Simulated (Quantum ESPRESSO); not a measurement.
# Energy and gap at +3 % biaxial strain: black arsenene, 1 layer

**Set-up.** Quantum ESPRESSO 7.5 driven by ASE, PBE, GBRV ultrasoft, ESM (bc1); atomic heights clamped; cell area 17.537 Å² at zero strain.

```tsv
strain (%)	energy (meV a cell)	gap on the mesh (eV)
−3	124.10	0.348
−1.5	33.80	0.591
0	0.00	0.818
+1.5	14.77	0.910
```

To predict: What are energy and gap at +3 %, and how stiff is the sheet?

By hand: About zero, E'' = (33.80 + 14.77 − 2 × 0.00)/1.5² = 21.59 meV per %² and E' = (14.77 − 33.80)/3 = −6.34 meV per %. With E = A K ε², where K = (C11 + C22)/2 + C12 (C11 + C12 for a hexagonal sheet), K = 21.59 × 10/(2 × 17.537) × 16.02 = 99 N/m. The parabola gives E(+3 %) = 0.00 + 3 × (−6.34) + 4.5 × 21.59 = 78.1 meV. Continuing the last slope, the gap is 2 × 0.910 − 0.818 = 1.002 eV.

What the calculation gave: E = 71.2 meV and the gap 0.902 eV. The parabola misses by +6.9 meV, too high, since bonds soften under tension. The gap's line misses by +0.100 eV: the gap is not linear in strain.

**Limits.** Clamped heights stiffen sheets with several planes. Semilocal gap, no spin-orbit coupling.

Measured cost: 7.5 min on 4 MPI ranks of Arm Neoverse N1, shared host (Quantum ESPRESSO, whole script of 5 runs, PBE, As, k-mesh 8×12×1, cutoff 40 Ry).

[Logs are printed without paths, hosts, clocks, repeated set-up lines and the standing remarks that a program may print on its own settings, such as how far it seeks lower states.]
